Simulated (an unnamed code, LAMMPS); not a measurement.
# Glassy 71SiO2-12Al2O3-17CaO (mol %) (74 atoms): a short ab initio trajectory, part 2 of 3

Aim: follow glassy 71SiO2-12Al2O3-17CaO (mol %) (74 atoms) for a short time with forces from DFT, then look at structure and electrons in the last frame.

unnamed code; Kohn-Sham DFT, PBE, PAW (set soft_2), plane waves.

The cell: 17 Si, 6 Al, 4 Ca and 47 O. The quench rate of 500 K/ps is orders of magnitude faster than experiment. The starting topology of bonds comes from the classical model. Only the Γ point is sampled, in a cell whose shortest periodic width is 10 Å.

So far. Step 3 (Dynamics started at 300 K): Mean square displacement from the first frame to the last: Si 0.049 Å², Al 0.078 Å², Ca 0.10 Å², O 0.10 Å².

### Step 3. Dynamics started at 300 K (continued)

Table of mean square displacement by time lag:

```csv
time lag (fs),Al (Å²),Ca (Å²),O (Å²),Si (Å²)
1.0,4.0e-5,1.7e-5,6.2e-5,3.5e-5
5.0,9.6e-4,4.2e-4,0.00150,8.5e-4
9.0,0.00292,0.00135,0.00459,0.00255
13.0,0.00554,0.00277,0.00874,0.00476
17.0,0.00841,0.00463,0.0133,0.00702
21.0,0.0111,0.00688,0.0178,0.00901
25.0,0.0135,0.00945,0.0219,0.0106
29.0,0.0153,0.0123,0.0258,0.0117
34.0,0.0168,0.0162,0.0304,0.0127
38.0,0.0178,0.0195,0.0340,0.0134
42.0,0.0186,0.0230,0.0376,0.0142
46.0,0.0197,0.0267,0.0409,0.0150
50.0,0.0209,0.0304,0.0440,0.0159
54.0,0.0224,0.0342,0.0468,0.0169
58.0,0.0240,0.0381,0.0494,0.0182
62.0,0.0257,0.0419,0.0522,0.0197
67.0,0.0275,0.0466,0.0560,0.0219
71.0,0.0288,0.0502,0.0593,0.0237
75.0,0.0298,0.0537,0.0628,0.0255
79.0,0.0306,0.0571,0.0663,0.0270
83.0,0.0313,0.0604,0.0698,0.0283
87.0,0.0321,0.0635,0.0730,0.0294
91.0,0.0328,0.0665,0.0762,0.0305
95.0,0.0337,0.0695,0.0792,0.0315
100.0,0.0348,0.0731,0.0829,0.0330
```

Over the second half of 200 fs the temperature averages 360 K with swings of 43 K r.m.s. The conserved energy stays within 0.13 meV/atom, peak to peak. From first frame to last Ca has the largest mean square displacement, 0.10 Å² at the end; the farthest move is 0.69 Å. The mean temperature of 360 K lies well off the 300 K of the input, so the thermostat hasn't yet brought the run to equilibrium. The count of bonds goes from 120 in the first frame to 120 in the last, by one set of cutoffs: 3 pairs passed out of them and 3 came within. The run spans 0.20 ps, too short for its means to be equilibrium values.

### Step 4. Structure statistics late in the run

The g(r) is a mean over the second half; what follows it is taken at the last frame.

Density 2.72 g/cm³, 12.79 Å³ an atom.

Mean of 14 frames. g(r), total and by pair (bins of 0.2 Å):

```csv
r (Å),total,O-O,O-Si,O-Al,O-Ca,Si-Si,Si-Al
1.50,0.73,0.00,2.51,0.00,0.00,0.00,0.00
1.70,3.39,0.00,9.39,6.25,0.00,0.00,0.00
1.90,0.41,0.00,0.00,3.94,0.00,0.00,0.00
2.10,0.08,0.00,0.00,0.23,0.83,0.00,0.00
2.30,0.24,0.06,0.00,0.00,3.19,0.00,0.00
2.50,0.79,1.48,0.00,0.11,2.67,0.00,0.00
2.70,1.64,3.63,0.11,0.29,1.27,0.07,0.24
2.90,1.02,1.76,0.12,0.26,0.73,1.63,2.34
3.10,0.91,0.84,0.38,0.12,0.37,3.82,2.58
3.30,0.80,0.76,0.68,0.60,0.36,1.30,1.35
3.50,0.89,0.79,1.17,0.77,0.77,0.00,0.16
3.70,1.10,0.75,1.68,1.42,0.58,0.21,0.13
3.90,1.08,0.62,1.59,1.61,0.98,1.18,0.47
4.10,1.15,0.57,1.88,1.68,1.14,0.95,0.92
4.30,1.08,0.63,1.45,1.68,1.52,1.06,1.44
4.50,0.90,0.85,0.83,1.12,1.62,0.91,0.81
4.70,0.97,1.12,0.70,1.01,1.43,0.89,1.06
```

Bonds by pair of elements; cutoffs follow the first minimum of g(r), held within bounds set by covalent radii, and pairs that aren't listed don't count as bonded:

```csv
pair A-B,cutoff (Å),bonds,mean length (Å),spread (Å),shortest (Å),B about A,A about B
O-Si,2.12,68,1.64,0.052,1.53,1.45,4
O-Al,2.27,25,1.79,0.08,1.65,0.532,4.17
O-Ca,3.08,27,2.52,0.207,2.11,0.574,6.75
```

How many atoms have how many bonded neighbours:

```csv
element,mean,1,2,3,4,5,6,7
Al,4.17,0,0,0,5,1,0,0
Ca,6.75,0,0,0,0,0,1,3
O,2.55,1,21,23,2,0,0,0
Si,4,0,0,0,17,0,0,0
```

Bond angles (no mean is given where the spread exceeds 20°):

```
  angle  count  mean (°)  spread (°)
 O-Si-O    102       109         6.6
 O-Ca-O     78         -           -
 O-Al-O     40       108        15.7
Ca-O-Si     35       110        18.9
Si-O-Si     25       142        13.3
```

Oxygen atoms by the number of network formers (Si, P, Ge, B, Al, As, Ga) bound to them:

| network formers bound to O | O atoms | per cent |
| --- | --- | --- |
| 0 | 0 | 0 |
| 1 | 3 | 6.4 |
| 2 | 42 | 89.4 |
| 3 | 2 | 4.3 |

Network units: each former by its oxygen neighbours and how many of them bridge to another former:

```
former  O neighbours  bridging O  atoms
    Si             4           3      3
    Si             4           4     14
    Al             4           4      5
    Al             5           5      1
```

Bond length by coordination (bonds to H left out):

```csv
element,coordination,atoms,mean bond length (Å)
Al,4,5,1.77
Al,5,1,1.85
Ca,6,1,2.48
Ca,7,3,2.53
O,1,1,1.53
O,2,21,1.65
O,3,23,1.97
O,4,2,2.15
```

Rings of the network by King's shortest-path rule, up to 12 atoms, one path for each pair of neighbours; H, halogens, alkali and alkaline-earth atoms are left out, and the last column divides by all other atoms, bonded or not:

| ring size (atoms) | rings | per network atom |
| --- | --- | --- |
| 4 | 1 | 0.014 |
| 6 | 1 | 0.014 |
| 8 | 3 | 0.043 |
| 10 | 10 | 0.143 |
| 12 | 9 | 0.129 |

For some of the pairs, g(r) has its first main peak near 2.7 Å (O-O), 1.6 Å (O-Si), 1.8 Å (O-Al), 2.4 Å (O-Ca), 3.1 Å (Si-Si) and 3.0 Å (Si-Al). By these cutoffs 83 % of Al atoms have 4, 75 % of Ca atoms have 7, 49 % of O atoms have 3 and all Si atoms have 4 bonded neighbours. The O-Si-O angle averages 109° with a spread of 7°. 89 % of the oxygens bridge two formers (Si and Al) and 6 % are non-bridging; 4 % join three. The commonest Si unit has 4 oxygens, 4 of them shared with other formers (14 of 17 atoms). Rings of 10 atoms are the most common (42 % of those counted); sizes run from 4 to 12, where the search stops.

### Step 5. Single point at the last frame

The last frame is solved once more, with the analyses that the dynamics left out.

Input file input.yaml:

```yaml
crystal:
  lattice:
    - [9.81697, 0.0, 0.0]
    - [0.0, 9.81697, 0.0]
    - [0.0, 0.0, 9.81697]
  atoms:
    - { symbol: Si, position: [0.83224, 0.28889, 0.64392] }
    - { symbol: Si, position: [0.83564, 0.49143, 0.25441] }
    - { symbol: Si, position: [0.78926, 0.57116, 0.56686] }
    - { symbol: Si, position: [0.71878, 0.80853, 0.92298] }
    - { symbol: Si, position: [0.98147, 0.17866, 0.92039] }
    - { symbol: Si, position: [0.82475, 0.19397, 0.20852] }
    - { symbol: Si, position: [0.88485, 0.95157, 0.42001] }
    - { symbol: Si, position: [0.3686, 0.87377, 0.7341] }
    - { symbol: Si, position: [0.30649, 0.68791, 0.384] }
    - { symbol: Si, position: [0.66133, 0.8433, 0.61649] }
    - { symbol: Si, position: [0.03039, 0.74825, 0.25621] }
    - { symbol: Si, position: [0.02119, 0.87668, 0.96704] }
    - { symbol: Si, position: [0.39658, 0.98473, 0.34885] }
    - { symbol: Si, position: [0.19324, 0.40521, 0.87126] }
    - { symbol: Si, position: [0.15931, 0.02563, 0.53907] }
    - { symbol: Si, position: [0.72293, 0.48022, 0.97705] }
    - { symbol: Si, position: [0.49261, 0.2565, 0.8713] }
    - { symbol: Al, position: [0.44291, 0.95711, 0.01889] }
    - { symbol: Al, position: [0.12667, 0.32888, 0.5676] }
    - { symbol: Al, position: [0.49865, 0.19562, 0.17579] }
    - { symbol: Al, position: [0.37295, 0.41193, 0.38414] }
    - { symbol: Al, position: [0.26367, 0.70836, 0.93764] }
    - { symbol: Al, position: [0.55904, 0.20057, 0.55313] }
    - { symbol: Ca, position: [0.15063, 0.38922, 0.18408] }
    - { symbol: Ca, position: [0.48817, 0.52415, 0.68391] }
    - { symbol: Ca, position: [0.52874, 0.70231, 0.1712] }
    - { symbol: Ca, position: [0.1298, 0.67708, 0.6581] }
    - { symbol: O, position: [0.65844, 0.68033, 0.58554] }
    - { symbol: O, position: [0.66789, 0.63834, 0.92088] }
    - { symbol: O, position: [0.90953, 0.34077, 0.24583] }
    - { symbol: O, position: [0.8994, 0.81606, 0.32898] }
    - { symbol: O, position: [0.4985, 0.88678, 0.63101] }
    - { symbol: O, position: [0.72957, 0.8575, 0.7677] }
    - { symbol: O, position: [0.14632, 0.72659, 0.36157] }
    - { symbol: O, position: [0.53195, 0.19219, 0.7287] }
    - { symbol: O, position: [0.19908, 0.3727, 0.42191] }
    - { symbol: O, position: [0.9562, 0.34088, 0.5495] }
    - { symbol: O, position: [0.49402, 0.07814, 0.42786] }
    - { symbol: O, position: [0.05716, 0.03052, 0.91612] }
    - { symbol: O, position: [0.00411, 0.97109, 0.53664] }
    - { symbol: O, position: [0.97183, 0.58861, 0.20896] }
    - { symbol: O, position: [0.92522, 0.64508, 0.59974] }
    - { symbol: O, position: [0.40494, 0.81644, 0.35835] }
    - { symbol: O, position: [0.66507, 0.21105, 0.2136] }
    - { symbol: O, position: [0.59649, 0.38201, 0.92892] }
    - { symbol: O, position: [0.77361, 0.5342, 0.39925] }
    - { symbol: O, position: [0.10658, 0.76989, 0.87793] }
    - { symbol: O, position: [0.74177, 0.43675, 0.65402] }
    - { symbol: O, position: [0.38375, 0.31678, 0.23153] }
    - { symbol: O, position: [0.17546, 0.16217, 0.62395] }
    - { symbol: O, position: [0.35455, 0.34979, 0.84537] }
    - { symbol: O, position: [0.20274, 0.52629, 0.9765] }
    - { symbol: O, position: [0.15418, 0.43653, 0.71313] }
    - { symbol: O, position: [0.48536, 0.36905, 0.50343] }
    - { symbol: O, position: [0.10867, 0.28564, 0.96107] }
    - { symbol: O, position: [0.36345, 0.5655, 0.27643] }
    - { symbol: O, position: [0.88488, 0.21579, 0.79438] }
    - { symbol: O, position: [0.07845, 0.83161, 0.1234] }
    - { symbol: O, position: [0.86889, 0.42694, 0.96584] }
    - { symbol: O, position: [0.74359, 0.91006, 0.49498] }
    - { symbol: O, position: [0.88493, 0.15426, 0.06142] }
    - { symbol: O, position: [0.35869, 0.71296, 0.78076] }
    - { symbol: O, position: [0.49092, 0.15041, 0.99354] }
    - { symbol: O, position: [0.41844, 0.02619, 0.19131] }
    - { symbol: O, position: [0.24687, 0.90944, 0.62428] }
    - { symbol: O, position: [0.37294, 0.97627, 0.85923] }
    - { symbol: O, position: [0.86773, 0.07464, 0.31251] }
    - { symbol: O, position: [0.23501, 0.01277, 0.39334] }
    - { symbol: O, position: [0.70383, 0.51151, 0.15447] }
    - { symbol: O, position: [0.35236, 0.7907, 0.06646] }
    - { symbol: O, position: [0.32717, 0.61209, 0.52616] }
    - { symbol: O, position: [0.86508, 0.82179, 0.98225] }
    - { symbol: O, position: [0.60696, 0.87818, 0.01297] }
    - { symbol: O, position: [0.73517, 0.18216, 0.56759] }
kpoints:
  mp_grid: { grid: [1, 1, 1] }
hamiltonian:
  xc: pbe
scf:
  occupations: { method: fermi_dirac, width: 0.025 }
output:
  forces: true
  stress: true
  populations: true
  dos:
    method: { smearing: { sigma: 0.15 } }
    de: 0.1
    projected: { site_lists: { Al: [Al], Ca: [Ca], O: [O], Si: [Si] } }
  eigenvalues: true
  write_density: true
  write_potential: true
  volumetric_format: npy
  elf: true
```

On the command line:

```console
$ dft run input.yaml --threads 4 --pin off --max-ram 8192MiB --backend cpu --events-out ev --progress --plain --runs-dir out
```

Numbers of over 12 decimals in the logs are rounded to 6 here.

The program printed:

```text
[...]
Crystal: 74 atoms, lattice volume = 946.090 Å³
Basis set: ecut = 420 eV, 18613 PW (Γ), exchange–correlation on 144×144×144 points (8 copies of the dense FFT grid, shifted against one another)
Bands: 278, of which v1, the nominal top of the filled ones, is band 204 counted from 1 (203 counted from 0)
Symmetry: 1 space group operations
[...]
k-points: 1
[...]
SCF iter   1: F=—  HF=-48057.906511 eV  |F-HF|=—  |Δ(HF+E_count)|=         —  Δρ=2.17e-3  dr2=5.89e-2  ethr=1.77e-3  ⟨swp⟩=7.0  Hψ=1355  notcnv=0  defer=60
[...]
SCF iter   9: F=-48057.918575 eV  HF=-48057.918575 eV  |F-HF|=1.78e-8  |Δ(HF+E_count)|=   2.56e-8  Δρ=1.68e-6  dr2=2.51e-8  ethr=2.45e-11  ⟨swp⟩=22.0  Hψ=2478  notcnv=0
SCF 1 converged in 9 iterations: F = -48057.918575 eV  dr2 = 2.51e-8
[...]
SCF converged after 9 iterations
Free energy (F): -48057.918575 eV
[...]
Internal energy: -48057.918575 eV  (E = F + TS)
E sigma→0 (E₀):  -48057.918575 eV
Fermi energy:    6.522760 eV
[...]
--- Forces (eV/Å), atoms counted from 1 ---
  atom   1  Si     0.48378467    -0.17813252     0.41399072
  atom   2  Si     1.02555105     0.89862584    -0.24800453
  atom   3  Si     0.25618220     0.11066244    -1.93515595
  atom   4  Si    -1.12987467    -2.87180367    -1.88712260
  atom   5  Si    -1.54375144     1.10288196     2.13107015
  atom   6  Si     0.81754128     0.62748408    -0.26517166
  atom   7  Si    -0.84245528     0.51756755     0.60417378
  atom   8  Si     0.57420861     1.26805235    -1.65135241
  atom   9  Si     0.41026224    -2.49420873    -0.11919890
  atom  10  Si    -1.05561592    -0.29386088     1.37853838
  atom  11  Si    -3.22751212    -1.71857538    -2.49133688
  atom  12  Si     0.03604717    -0.84716888     1.69210204
  atom  13  Si    -3.21416922    -0.85839454     0.77464788
  atom  14  Si     1.12144713    -2.21058457    -1.36590646
[...]
atom  73  O     -1.03199021     0.89372326     1.52137286
  atom  74  O      0.23926976     0.12808461    -0.45322614
  max |Σ_I F_I| component: 1.11e-4 eV/Å
--- Stress (GPa, compression-positive) ---
        4.347636      -0.456613       0.130994
       -0.456607       1.107459       1.137135
        0.130992       1.137131       3.944830
  P = ⅓ Tr σ = 3.1333 GPa (31.333 kbar)
--- Band table (eV) ---
[...]
--- Löwdin populations: 74 sites ---
  site symbol       q [e]
     0     Si      2.2652
     1     Si      2.2745
     2     Si      2.3094
[...]
73      O      6.8328
  spilling = 0.012718 (of n_electrons = 408.000000)
```

The job ended after 9.1 s (4 threads of Intel Xeon Platinum 8259CL at 2.50GHz (Skylake/Cascade Lake), shared host; peak memory 1.2 GiB).

Numbers from this run:

* free energy: -48057.9186 eV
* free energy per atom: -649.4313 eV/atom
* SCF cycles: 9
* pressure: 3.133 GPa
* r.m.s. force component: 1.013 eV/Å
* longest force: 4.425 eV/Å
* Fermi energy: 6.523 eV
* gap (highest filled to lowest empty level): 3.474 eV
* spilling of the projection: 0.01272

Neighbours are counted within 2.12 Å (O-Si), 2.27 Å (O-Al), 3.08 Å (O-Ca), the cutoffs taken from the dynamics.

Length of the force by element and coordination:

| element | coordination | atoms | mean length of the force (eV/Å) | spread | least | most |
| --- | --- | --- | --- | --- | --- | --- |
| Al | all | 6 | 1.48 | 0.571 | 0.443 | 2.12 |
| Al | 4 | 5 | 1.69 | 0.366 | 1.21 | 2.12 |
| Al | 5 | 1 | 0.443 | 0 | 0.443 | 0.443 |
| Ca | all | 4 | 0.707 | 0.287 | 0.439 | 1.16 |
| Ca | 6 | 1 | 1.16 | 0 | 1.16 | 1.16 |
| Ca | 7 | 3 | 0.557 | 0.140 | 0.439 | 0.753 |
| O | all | 47 | 1.41 | 0.658 | 0.407 | 3.27 |
| O | 1 | 1 | 1.32 | 0 | 1.32 | 1.32 |
| O | 2 | 21 | 1.29 | 0.635 | 0.407 | 3.27 |
| O | 3 | 23 | 1.51 | 0.692 | 0.624 | 3.05 |
| O | 4 | 2 | 1.40 | 0.412 | 0.985 | 1.81 |
| Si | all | 17 | 2.19 | 0.957 | 0.661 | 4.42 |

Löwdin charges by element and coordination (they lack the spilled electrons, 0.070 e an atom on average):

```csv
element,coordination,atoms,mean charge (e),spread,least,most
Al,all,6,1.32,0.0409,1.26,1.38
Al,4,5,1.32,0.0447,1.26,1.38
Al,5,1,1.33,0,1.33,1.33
Ca,all,4,1.81,0.014,1.79,1.83
Ca,6,1,1.83,0,1.83,1.83
Ca,7,3,1.80,0.0106,1.79,1.82
O,all,47,-0.838,0.0594,-0.988,-0.756
O,1,1,-0.869,0,-0.869,-0.869
O,2,21,-0.805,0.0475,-0.988,-0.756
O,3,23,-0.861,0.0568,-0.973,-0.793
O,4,2,-0.905,3.0e-4,-0.905,-0.904
Si,all,17,1.73,0.0445,1.62,1.78
```

States in the cell by windows of 1 eV, zero at the Fermi level; the larger projections on atomic orbitals stand beside the total:

```
from (eV)  to (eV)  total   O p  Si p
      -14      -13    0.0   0.0   0.0
      -13      -12    1.8   1.2   0.1
      -12      -11    8.3   5.6   0.4
      -11      -10    9.6   6.6   0.8
      -10       -9   13.8  10.0   1.6
       -9       -8   23.3  17.8   3.6
       -8       -7   25.9  20.3   3.0
       -7       -6   35.2  29.1   2.5
       -6       -5   49.1  44.0   1.7
       -5       -4   54.3  50.6   1.1
       -4       -3   44.7  42.5   0.6
       -3       -2   12.8  12.2   0.2
       -2       -1    3.4   3.2   0.1
       -1        1    0.0   0.0   0.0
        1        2    2.0   0.0   0.0
        2        3    1.2   0.1   0.1
        3        4   18.9   1.0   1.8
        4        5   30.2   2.0   4.1
```

Between -26 and -14 eV lie 118 more states.

The levels nearest the highest filled one (over half full), pooled over k-points and spins:

```csv
level less the highest filled one (eV),occupation
-0.981,2
-0.911,2
-0.841,2
-0.793,2
-0.215,2
0,2
3.47,0
4.71,0
5.04,0
5.07,0
5.18,0
5.32,0
```

Valence density in the bc plane at fractional x = 0.485, with atoms of Si and Al and Ca and O within 0.2 Å of it. It is the smooth field of the valence electrons, not physical close to the nuclei.

Ten steps, logarithmic in the rise over the least value, from '_' (0.0 e/Å³) to '@' (6.8 e/Å³), each cell a mean:
```
::--**%%@@%%**==::::::::..________________....::::::::::
::::==**##**++----------::..__________________....::::::
::::::--====--..::----::::..____________________..::::--
::....::------::::----::....__________......__....::::::
......::==++++==----::......::::..................::::::
......==**####++--::....::++****++::..........::::::::..
..__::==**%%##++--......==##@@@@##==........::==++++==::
..__..--++****==::....::++%%@@@@%%++..__....--**%%%%**==
::__..::--==----::..::::==##%%%%##==..____::==##@@@@%%==
........::::::::--======--==++++--::______..--**%%%%##==
..::::::::..::--++##%%##++--::......______..::==++++==::
--==++++--::::--**%%@@@@**--..______________....::::....
++##%%##++--::--++%%@@%%**--..______________..........--
**@@@@@@**--..::--++**++==::..__________..::::--::::::==
**%%%%##++::......::----::....__________::--====----::==
==++++==--..............................::--++++==--::--
------::::....::::::::........::::......::--------::::--
====--::::..::------::....__..::::::--====--::::....::--
****++--::..::--==--::..____....::--**####++--......::==
****++--::....::----::..________..==##%%%%##==......--==
++++==--::....::::....__________..--**%%##**--......::==
------======--::....______________..==++++==::::::::::::
::--==**##**==::..__________________..::::::::::--::::..
::==**%%@@%%**--::......________________....::::----::..
```
Columns run along b (9.8 Å), rows up along c (9.8 Å). Atoms in or near the plane, at fractional coordinates: Si at (0.26, 0.87), Al at (0.20, 0.18), Ca at (0.52, 0.68), O at (0.89, 0.63), O at (0.08, 0.43), O at (0.37, 0.50), O at (0.15, 0.99).

Electrostatic potential energy in the bc plane at fractional x = 0.485, with atoms of Si and Al and Ca and O within 0.2 Å of it. With pseudopotentials it is smooth inside the atoms' cores, unlike the true potential.

Ten even steps from '0' (-41 eV) to '9' (10 eV), each cell a mean:
```
6872015778999999999999998655
8997542126899999999999999877
9999830004899999999999999999
9999840004899999999999999999
9999864347898888899999998999
9999745788987644689999988899
9999634899986200268999988889
9999867999985000158999973369
9999888899987300378999940039
9998766789998756789999962259
9998655785348988999999998899
9988766771016999999999999999
8323788883127999999999999999
6101799998778999999999999988
6324899999888899999999999877
6788999999988999999999888876
7889888999999999998888999877
8888766899999999987667899988
7786566689999999875225789998
6676687679999999862003689998
8886566679999999873114788888
7888666789999999887567888766
5786458899999999988888997655
5761016899999999999999997566
```
Columns run along b (9.8 Å; values clipped at the 3rd and 97th percentile), rows up along c (9.8 Å). Atoms in or near the plane, at fractional coordinates: Si at (0.26, 0.87), Al at (0.20, 0.18), Ca at (0.52, 0.68), O at (0.89, 0.63), O at (0.08, 0.43), O at (0.37, 0.50), O at (0.15, 0.99).

Mean Löwdin charges: Al +1.32, Ca +1.81, O -0.84, Si +1.73 e (they miss 1.3 % of the electrons, so they add up to more than the cell's charge).

[end of part 2 of 3]

[Logs are printed without paths, hosts, clocks, repeated set-up lines and the standing remarks that a program may print on its own settings, such as how far it seeks lower states.]

[Hosts, paths, dates, database ids (printed as entryN), source tags and the programs' standing remarks are cut or masked in the printed files.]
